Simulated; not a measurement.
# B on Ir(111): change of the work function, part 2 of 4

Wanted: Δφ(θ) for B/Ir(111), starting from the fcc site.

Plane-wave DFT, PBE, built-in PAW.

So far, work function, upper face (eV): step 2 (the clean slab) 5.49.

**3. The covered slab, k-mesh 4×4×1, coverage 0.111 ML**

System of this step: BIr36 (B/Ir(111)). The cell holds 37 atoms: 36 Ir and 1 B. Its edges and angles: a = 8.146 Å, b = 8.146 Å, c = 26.342 Å, α = 90.0°, β = 90.0°, γ = 60.0°. Vacuum lies along c.

The clean slab as it ended is repeated in the plane and the adsorbate is set on one face; the cell's size fixes the coverage, and the k-mesh shrinks with it to keep the sampling density about even. Adsorbate and upper layers relax, since the dipole depends on the height.

File input.yaml:

```yaml
crystal:
  lattice:
    - [8.1458701194, 0.0, 0.0]
    - [4.0729350597, 7.0545304593, 0.0]
    - [0.0, 0.0, 26.3420946011]
  atoms:
    - { symbol: Ir, position: [0.0, 0.0, 0.3416584799] }
    - { symbol: Ir, position: [0.1111111111, 0.1111111111, 0.4258213025] }
    - { symbol: Ir, position: [0.2222222222, 0.2222222222, 0.5098861489] }
    - { symbol: Ir, position: [0.0, 0.0, 0.5935474425] }
    - { symbol: Ir, position: [0.0, 0.3333333333, 0.3416584799] }
    - { symbol: Ir, position: [0.1111111111, 0.4444444444, 0.4258213025] }
    - { symbol: Ir, position: [0.2222222222, 0.5555555556, 0.5098861489] }
    - { symbol: Ir, position: [0.0, 0.3333333333, 0.5935474425] }
    - { symbol: Ir, position: [0.0, 0.6666666667, 0.3416584799] }
    - { symbol: Ir, position: [0.1111111111, 0.7777777778, 0.4258213025] }
    - { symbol: Ir, position: [0.2222222222, 0.8888888889, 0.5098861489] }
    - { symbol: Ir, position: [0.0, 0.6666666667, 0.5935474425] }
    - { symbol: Ir, position: [0.3333333333, 0.0, 0.3416584799] }
    - { symbol: Ir, position: [0.4444444444, 0.1111111111, 0.4258213025] }
    - { symbol: Ir, position: [0.5555555556, 0.2222222222, 0.5098861489] }
    - { symbol: Ir, position: [0.3333333333, 0.0, 0.5935474425] }
    - { symbol: Ir, position: [0.3333333333, 0.3333333333, 0.3416584799] }
    - { symbol: Ir, position: [0.4444444444, 0.4444444444, 0.4258213025] }
    - { symbol: Ir, position: [0.5555555556, 0.5555555556, 0.5098861489] }
    - { symbol: Ir, position: [0.3333333333, 0.3333333333, 0.5935474425] }
    - { symbol: Ir, position: [0.3333333333, 0.6666666667, 0.3416584799] }
    - { symbol: Ir, position: [0.4444444444, 0.7777777778, 0.4258213025] }
    - { symbol: Ir, position: [0.5555555556, 0.8888888889, 0.5098861489] }
    - { symbol: Ir, position: [0.3333333333, 0.6666666667, 0.5935474425] }
    - { symbol: Ir, position: [0.6666666667, 0.0, 0.3416584799] }
    - { symbol: Ir, position: [0.7777777778, 0.1111111111, 0.4258213025] }
    - { symbol: Ir, position: [0.8888888889, 0.2222222222, 0.5098861489] }
    - { symbol: Ir, position: [0.6666666667, 0.0, 0.5935474425] }
    - { symbol: Ir, position: [0.6666666667, 0.3333333333, 0.3416584799] }
    - { symbol: Ir, position: [0.7777777778, 0.4444444444, 0.4258213025] }
    - { symbol: Ir, position: [0.8888888889, 0.5555555556, 0.5098861489] }
    - { symbol: Ir, position: [0.6666666667, 0.3333333333, 0.5935474425] }
    - { symbol: Ir, position: [0.6666666667, 0.6666666667, 0.3416584799] }
    - { symbol: Ir, position: [0.7777777778, 0.7777777778, 0.4258213025] }
    - { symbol: Ir, position: [0.8888888889, 0.8888888889, 0.5098861489] }
    - { symbol: Ir, position: [0.6666666667, 0.6666666667, 0.5935474425] }
    - { symbol: B, position: [0.1111111111, 0.1111111111, 0.6583415201] }
kpoints:
  mp_grid: { grid: [4, 4, 1] }
hamiltonian:
  xc: pbe
scf:
  occupations: { method: fermi_dirac, width: 0.1 }
  convergence: { dr2_threshold: 1.0e-08 }
efield:
  axis: 3
  dipole_correction: true
  ramp_position: 0.97
  ramp_width: 0.06
relax:
  f_tol: 0.02
  max_steps: 60
  constraints:
    - { sites: [0, 1, 4, 5, 8, 9, 12, 13, 16, 17, 20, 21, 24, 25, 28, 29, 32, 33] }
output:
  write_potential: true
  write_density: true
  volumetric_format: npy
```

Started as:

```console
> dft run input.yaml --threads 4 --pin off --max-ram 16384MiB --backend cpu --events-out ev --progress --plain --runs-dir out
```

Numbers of over 12 decimals in the logs are rounded to 6 here.

The log of the run:

```text
[...]
Crystal: 37 atoms, lattice volume = 1513.756 Å³
Basis set: ecut = 420 eV, 29507 PW (Γ), exchange–correlation on 120×120×360 points (8 copies of the dense FFT grid, shifted against one another)
Bands: 369, of which v1, the nominal top of the filled ones, is band 308 counted from 1 (307 counted from 0)
Symmetry: 6 space group operations
[...]
k-points: 4 of 16 (time reversal used)
[...]
SCF iter   1: F=—  HF=-429810.485628 eV  |F-HF|=—  |Δ(HF+E_count)|=         —  Δρ=7.69e-3  dr2=7.07e0  ethr=1.77e-3  p=0.018 e·Å  D=2.18e-3 V/Å  ΔV_dip=-0.06 eV  dr2_dipole=8.50e-1  V_vac-E_F(+/−)=5.16/5.22 eV  ⟨swp⟩=7.5  Hψ=6116  notcnv=0  defer=47
[...]
SCF iter  10: F=-429810.346285 eV  HF=-429810.346285 eV  |F-HF|=2.82e-8  |Δ(HF+E_count)|=   1.07e-7  Δρ=3.84e-7  dr2=3.70e-9  ethr=1.63e-12  p=-0.005 e·Å  D=-6.27e-4 V/Å  ΔV_dip=0.02 eV  dr2_dipole=1.16e-10  V_vac-E_F(+/−)=5.53/5.51 eV  ⟨swp⟩=10.0  Hψ=10341  notcnv=0
SCF 1 converged in 10 iterations: F = -429810.346285 eV  dr2 = 3.70e-9
[...]
relax step   1: F+E_penalty+E_count = -429810.34628524 eV  Δ(F+E_penalty+E_count) = +0.000e0 eV  max|allowed force component| = 3.674e0 eV/Å  Δτ_max = 0.0000 Å  (10 SCF iters, accepted)
[...]
SCF iter  10: F=-429811.336347 eV  HF=-429811.336347 eV  |F-HF|=1.01e-7  |Δ(HF+E_count)|=   3.41e-7  Δρ=5.46e-7  dr2=5.36e-9  ethr=1.63e-12  p=0.014 e·Å  D=1.69e-3 V/Å  ΔV_dip=-0.04 eV  dr2_dipole=1.69e-11  V_vac-E_F(+/−)=5.46/5.50 eV  ⟨swp⟩=8.2  Hψ=10725  notcnv=0
SCF 2 converged in 10 iterations: F = -429811.336347 eV  dr2 = 5.36e-9
[...]
relax step   2: F+E_penalty+E_count = -429811.33634664 eV  Δ(F+E_penalty+E_count) = -9.901e-1 eV  max|allowed force component| = 2.276e0 eV/Å  Δτ_max = 0.1934 Å  (10 SCF iters, accepted)
SCF iter   1: F=—  HF=-429811.658605 eV  |F-HF|=—  |Δ(HF+E_count)|=         —  Δρ=3.74e-3  dr2=7.88e-1  ethr=1.48e-3  p=0.014 e·Å  D=1.69e-3 V/Å  ΔV_dip=-0.04 eV  dr2_dipole=1.57e-1  V_vac-E_F(+/−)=5.47/5.51 eV  ⟨swp⟩=4.8  Hψ=2891  notcnv=0  defer=69
[...]
SCF iter  10: F=-429811.580000 eV  HF=-429811.580000 eV  |F-HF|=3.37e-8  |Δ(HF+E_count)|=   1.02e-7  Δρ=3.07e-7  dr2=2.17e-9  ethr=1.63e-12  p=0.017 e·Å  D=2.04e-3 V/Å  ΔV_dip=-0.05 eV  dr2_dipole=3.14e-11  V_vac-E_F(+/−)=5.45/5.50 eV  ⟨swp⟩=10.0  Hψ=10047  notcnv=0
SCF 3 converged in 10 iterations: F = -429811.580000 eV  dr2 = 2.17e-9
relax step   3: F+E_penalty+E_count = -429811.58000002 eV  Δ(F+E_penalty+E_count) = -2.437e-1 eV  max|allowed force component| = 6.346e-1 eV/Å  Δτ_max = 0.1948 Å  (10 SCF iters, accepted)
[...]
relax step   4: F+E_penalty+E_count = -429811.60860314 eV  Δ(F+E_penalty+E_count) = -2.860e-2 eV  max|allowed force component| = 9.036e-2 eV/Å  Δτ_max = 0.0376 Å  (9 SCF iters, accepted)
SCF iter   1: F=—  HF=-429811.609061 eV  |F-HF|=—  |Δ(HF+E_count)|=         —  Δρ=3.38e-4  dr2=5.55e-3  ethr=7.01e-6  p=0.018 e·Å  D=2.20e-3 V/Å  ΔV_dip=-0.06 eV  dr2_dipole=1.87e-3  V_vac-E_F(+/−)=5.44/5.50 eV  ⟨swp⟩=2.2  Hψ=2557  notcnv=0  defer=68
[...]
SCF iter   8: F=-429811.610439 eV  HF=-429811.610439 eV  |F-HF|=1.64e-8  |Δ(HF+E_count)|=   4.27e-8  Δρ=3.41e-7  dr2=1.45e-9  ethr=1.63e-12  p=0.018 e·Å  D=2.18e-3 V/Å  ΔV_dip=-0.06 eV  dr2_dipole=3.19e-11  V_vac-E_F(+/−)=5.44/5.50 eV  ⟨swp⟩=9.5  Hψ=9987  notcnv=0
SCF 5 converged in 8 iterations: F = -429811.610439 eV  dr2 = 1.45e-9
[...]
relax step   5: F+E_penalty+E_count = -429811.61043853 eV  Δ(F+E_penalty+E_count) = -1.835e-3 eV  max|allowed force component| = 1.100e-2 eV/Å  Δτ_max = 0.0063 Å  (8 SCF iters, accepted)
NSCF: frozen V_eff on 4 k-points
[...]
SCF converged after 8 iterations
Free energy (F): -429811.610439 eV
[...]
Internal energy: -429810.354824 eV  (E = F + TS)
E sigma→0 (E₀):  -429810.982631 eV
Entropy (-TS):   -1.255614 eV (-33.936 meV/atom)
Fermi energy:    5.095890 eV
Dipole field:    D = 0.002186 V/Å  (p = 0.018283 e·Å, saw-weighted, corrected)
Work function:   Φ+ = 5.4412 eV   Φ− = 5.4988 eV
[...]
--- Forces (eV/Å), atoms counted from 1 ---
  atom   1  Ir     0.04169639     0.02407342     0.12027108
  atom   2  Ir     0.00000000    -0.00000000    -0.03574161
  atom   3  Ir     0.00347947     0.00200887    -0.00681890
  atom   4  Ir    -0.00304254    -0.00175661     0.00338950
  atom   5  Ir     0.00000000    -0.04814684     0.12027108
  atom   6  Ir    -0.00291300    -0.04577316    -0.07338744
  atom   7  Ir    -0.00122404     0.00070670     0.00528119
  atom   8  Ir    -0.00000000     0.00351322     0.00338950
  atom   9  Ir     0.03769003    -0.02176035     0.27596796
  atom  10  Ir     0.03818422     0.02540931    -0.07338744
  atom  11  Ir    -0.00000000    -0.00401775    -0.00681890
  atom  12  Ir     0.00854973    -0.00493619    -0.01100240
  atom  13  Ir    -0.04169639     0.02407342     0.12027108
  atom  14  Ir    -0.04109721     0.02036385    -0.07338744
  atom  15  Ir    -0.00000000    -0.00141340     0.00528119
  atom  16  Ir     0.00304254    -0.00175661     0.00338950
  atom  17  Ir     0.00926591     0.00534968     0.06123226
  atom  18  Ir    -0.00000000    -0.00000000    -0.14180105
  atom  19  Ir     0.00122404     0.00070670     0.00528119
  atom  20  Ir    -0.00170775    -0.00098597     0.00155158
  atom  21  Ir     0.00000000    -0.01069935     0.06123226
  atom  22  Ir    -0.03818422     0.02540931    -0.07338744
  atom  23  Ir     0.00242912    -0.00140245     0.00471774
  atom  24  Ir    -0.00000000     0.00197193     0.00155158
  atom  25  Ir     0.00000000     0.04352070     0.27596796
  atom  26  Ir     0.04109721     0.02036385    -0.07338744
  atom  27  Ir    -0.00347947     0.00200887    -0.00681890
  atom  28  Ir    -0.00000000     0.00987237    -0.01100240
  atom  29  Ir    -0.00926591     0.00534968     0.06123226
  atom  30  Ir     0.00291300    -0.04577316    -0.07338744
  atom  31  Ir    -0.00000000     0.00280491     0.00471774
  atom  32  Ir     0.00170775    -0.00098597     0.00155158
  atom  33  Ir    -0.03769003    -0.02176035     0.27596796
  atom  34  Ir    -0.00000000    -0.00000000    -0.73946141
  atom  35  Ir    -0.00242912    -0.00140245     0.00471774
  atom  36  Ir    -0.00854973    -0.00493619    -0.01100240
  atom  37  B     -0.00000000     0.00000000    -0.00644310
  max |Σ_I F_I| component: 1.80e-6 eV/Å
--- Band table (eV) ---
  k-point 0: bands = [... 304 lower, 4.8677, 4.8682, 4.9209, 4.9209, 4.9613, 5.0197, 5.0949, 5.0949, ... 57 higher]
  k-point 1: bands = [... 304 lower, 4.8706, 4.9178, 5.0816, 5.1257, 5.1272, 5.1927, 5.2391, 5.2937, ... 57 higher]
  k-point 2: bands = [... 304 lower, 4.9567, 5.0245, 5.0706, 5.1505, 5.1516, 5.1810, 5.2012, 5.2800, ... 57 higher]
  k-point 3: bands = [... 304 lower, 4.9518, 5.0606, 5.1385, 5.2322, 5.2822, 5.3291, 5.3564, 5.4411, ... 57 higher]
--- Relaxed structure (5 steps of the walk, 5 accepted, 0 SCFs on fresh bases) ---
  F+E_penalty+E_count = -429811.61043853 eV   max|allowed force component| = 1.100e-2 eV/Å
  atoms:
    - { symbol: Ir, position: [1.1111113280699723e-11, 1.1111113280699722e-11, 0.341658] }
    - { symbol: Ir, position: [0.111111, 0.111111, 0.425821] }
    - { symbol: Ir, position: [0.221485, 0.221485, 0.510304] }
    - { symbol: Ir, position: [-0.00447122, -0.00447122, 0.597682] }
    - { symbol: Ir, position: [1.1111084274872951e-11, 0.333333, 0.341658] }
    - { symbol: Ir, position: [0.111111, 0.444444, 0.425821] }
    - { symbol: Ir, position: [0.221534, 0.555900, 0.509931] }
    - { symbol: Ir, position: [-0.00447122, 0.342276, 0.597682] }
    - { symbol: Ir, position: [-2.2222224060897133e-11, 0.666667, 0.341658] }
    - { symbol: Ir, position: [0.111111, 0.777778, 0.425821] }
    - { symbol: Ir, position: [0.221485, 0.890364, 0.510304] }
    - { symbol: Ir, position: [0.000224893, 0.666554, 0.593134] }
    - { symbol: Ir, position: [0.333333, 1.1111113280699722e-11, 0.341658] }
    - { symbol: Ir, position: [0.444444, 0.111111, 0.425821] }
    - { symbol: Ir, position: [0.555900, 0.221534, 0.509931] }
    - { symbol: Ir, position: [0.342276, -0.00447122, 0.597682] }
    - { symbol: Ir, position: [0.333333, 0.333333, 0.341658] }
    - { symbol: Ir, position: [0.444444, 0.444444, 0.425821] }
    - { symbol: Ir, position: [0.555900, 0.555900, 0.509931] }
    - { symbol: Ir, position: [0.335590, 0.335590, 0.593449] }
    - { symbol: Ir, position: [0.333333, 0.666667, 0.341658] }
    - { symbol: Ir, position: [0.444444, 0.777778, 0.425821] }
    - { symbol: Ir, position: [0.555922, 0.888706, 0.509336] }
    - { symbol: Ir, position: [0.335590, 0.662154, 0.593449] }
    - { symbol: Ir, position: [0.666667, -2.2222204306928902e-11, 0.341658] }
    - { symbol: Ir, position: [0.777778, 0.111111, 0.425821] }
    - { symbol: Ir, position: [0.890364, 0.221485, 0.510304] }
    - { symbol: Ir, position: [0.666554, 0.000224893, 0.593134] }
    - { symbol: Ir, position: [0.666667, 0.333333, 0.341658] }
    - { symbol: Ir, position: [0.777778, 0.444444, 0.425821] }
    - { symbol: Ir, position: [0.888706, 0.555922, 0.509336] }
    - { symbol: Ir, position: [0.662154, 0.335590, 0.593449] }
    - { symbol: Ir, position: [0.666667, 0.666667, 0.341658] }
    - { symbol: Ir, position: [0.777778, 0.777778, 0.425821] }
    - { symbol: Ir, position: [0.888706, 0.888706, 0.509336] }
    - { symbol: Ir, position: [0.666554, 0.666554, 0.593134] }
    - { symbol: B, position: [0.111111, 0.111111, 0.642735] }
```

Wall time 10 min (4 threads of Arm Neoverse V1, shared host); peak memory 9.3 GiB; 29 min of CPU time.

Step by step:

```csv
step,energy less that of the first step (eV),largest force component (eV/Å)
1,0.0000,3.6735
2,-0.9901,2.2755
3,-1.2337,0.6346
4,-1.2623,0.0904
5,-1.2642,0.0110
```

Forces are held to the 6 operations that the run works with; a distortion that breaks them can't arise in this run.

The atoms that moved most (Å):

```csv
atom,dx,dy,dz,length
B37,0.000,0.000,-0.411,0.411
Ir8,0.000,0.063,0.109,0.126
Ir4,-0.055,-0.032,0.109,0.126
Ir16,0.055,-0.032,0.109,0.126
Ir32,-0.028,0.016,-0.003,0.032
Ir24,0.000,-0.032,-0.003,0.032
Ir20,0.028,0.016,-0.003,0.032
Ir11,0.000,0.010,0.011,0.015
```

The relaxed structure:

```xyz
37
Lattice="8.1459 0.0000 0.0000 4.0729 7.0545 0.0000 0.0000 0.0000 26.3421" Properties=species:S:1:pos:R:3
Ir    0.0000    0.0000    9.0000
Ir    1.3576    0.7838   11.2170
Ir    2.7063    1.5625   13.4425
Ir   -0.0546   -0.0315   15.7442
Ir    1.3576    2.3515    9.0000
Ir    2.7153    3.1353   11.2170
Ir    4.0687    3.9216   13.4327
Ir    1.3576    2.4146   15.7442
Ir    2.7153    4.7030    9.0000
Ir    4.0729    5.4869   11.2170
Ir    5.4306    6.2811   13.4425
Ir    2.7167    4.7022   15.6244
Ir    2.7153    0.0000    9.0000
Ir    4.0729    0.7838   11.2170
Ir    5.4306    1.5628   13.4327
Ir    2.7699   -0.0315   15.7442
Ir    4.0729    2.3515    9.0000
Ir    5.4306    3.1353   11.2170
Ir    6.7924    3.9216   13.4327
Ir    4.1005    2.3674   15.6327
Ir    5.4306    4.7030    9.0000
Ir    6.7882    5.4869   11.2170
Ir    8.1481    6.2694   13.4170
Ir    5.4306    4.6712   15.6327
Ir    5.4306    0.0000    9.0000
Ir    6.7882    0.7838   11.2170
Ir    8.1549    1.5625   13.4425
Ir    5.4306    0.0016   15.6244
Ir    6.7882    2.3515    9.0000
Ir    8.1459    3.1353   11.2170
Ir    9.5035    3.9218   13.4170
Ir    6.7607    2.3674   15.6327
Ir    8.1459    4.7030    9.0000
Ir    9.5035    5.4869   11.2170
Ir   10.8589    6.2694   13.4170
Ir    8.1445    4.7022   15.6244
B     1.3576    0.7838   16.9310
```

This step gave:

```yaml
energy_at_zero_smearing: -429810.9826 eV
work_function_upper_face: 5.441 eV
work_function_lower_face: 5.499 eV
dipole_along_the_normal: 0.01828 e·Å
step_between_the_vacuum_levels: -0.05757 eV
```

Running mean over 2.217 Å of the planar mean; the ramp of the sawtooth is left out. Table of electron's electrostatic potential energy less the Fermi level by z:

z (Å), electron's electrostatic potential energy less the Fermi level (eV) and a bar from the least value:
```
      3.5        5.5 ##############################
      4.0        5.5 ##############################
      4.5        5.5 ##############################
      5.0        5.5 ##############################
      5.5        5.5 ##############################
      6.0        5.4 ##############################
      6.5        5.2 ##############################
      7.0        4.3 ############################
      7.5        0.8 #######################
      8.0       -5.5 #############
      8.5      -10.8 ####
      9.0      -12.7 #
      9.5      -13.1 #
     10.0      -13.3 
     10.5      -13.4 
     11.0      -13.5 
     11.5      -13.6 
     12.0      -13.6 
     12.5      -13.6 
     13.0      -13.6 
     13.5      -13.5 
     14.0      -13.3 
     14.5      -13.1 #
     15.0      -13.1 #
     15.5      -13.1 #
     16.0      -12.2 ##
     16.5       -8.2 ########
     17.0       -1.8 ##################
     17.5        2.8 ##########################
     18.0        4.6 #############################
     18.5        5.2 ##############################
     19.0        5.4 ##############################
     19.5        5.4 ##############################
     20.0        5.4 ##############################
     20.5        5.4 ##############################
     21.0        5.4 ##############################
     21.5        5.4 ##############################
     22.0        5.4 ##############################
     22.5        5.4 ##############################
     23.0        5.4 ##############################
```

The relaxation took 5 steps and lowered the energy by 1.3 eV; the largest force on the free atoms ends at 0.011 eV/Å.

The covered face has 5.44 eV, -0.05 eV against the clean one; the bare back face has moved by +0.00 eV, a measure of how thin the slab is.

(Continued in part 3 of 4.)

[Logs are printed without paths, hosts, clocks, repeated set-up lines and the standing remarks that a program may print on its own settings, such as how far it seeks lower states.]

[Hosts, paths, dates, database ids (printed as entryN), source tags and the programs' standing remarks are cut or masked in the printed files.]

[Maps of the electrostatic potential energy from the program leave out the sawtooth potential of an applied field or a dipole correction, so their vacuum need not be flat; planar profiles and work functions include it.]
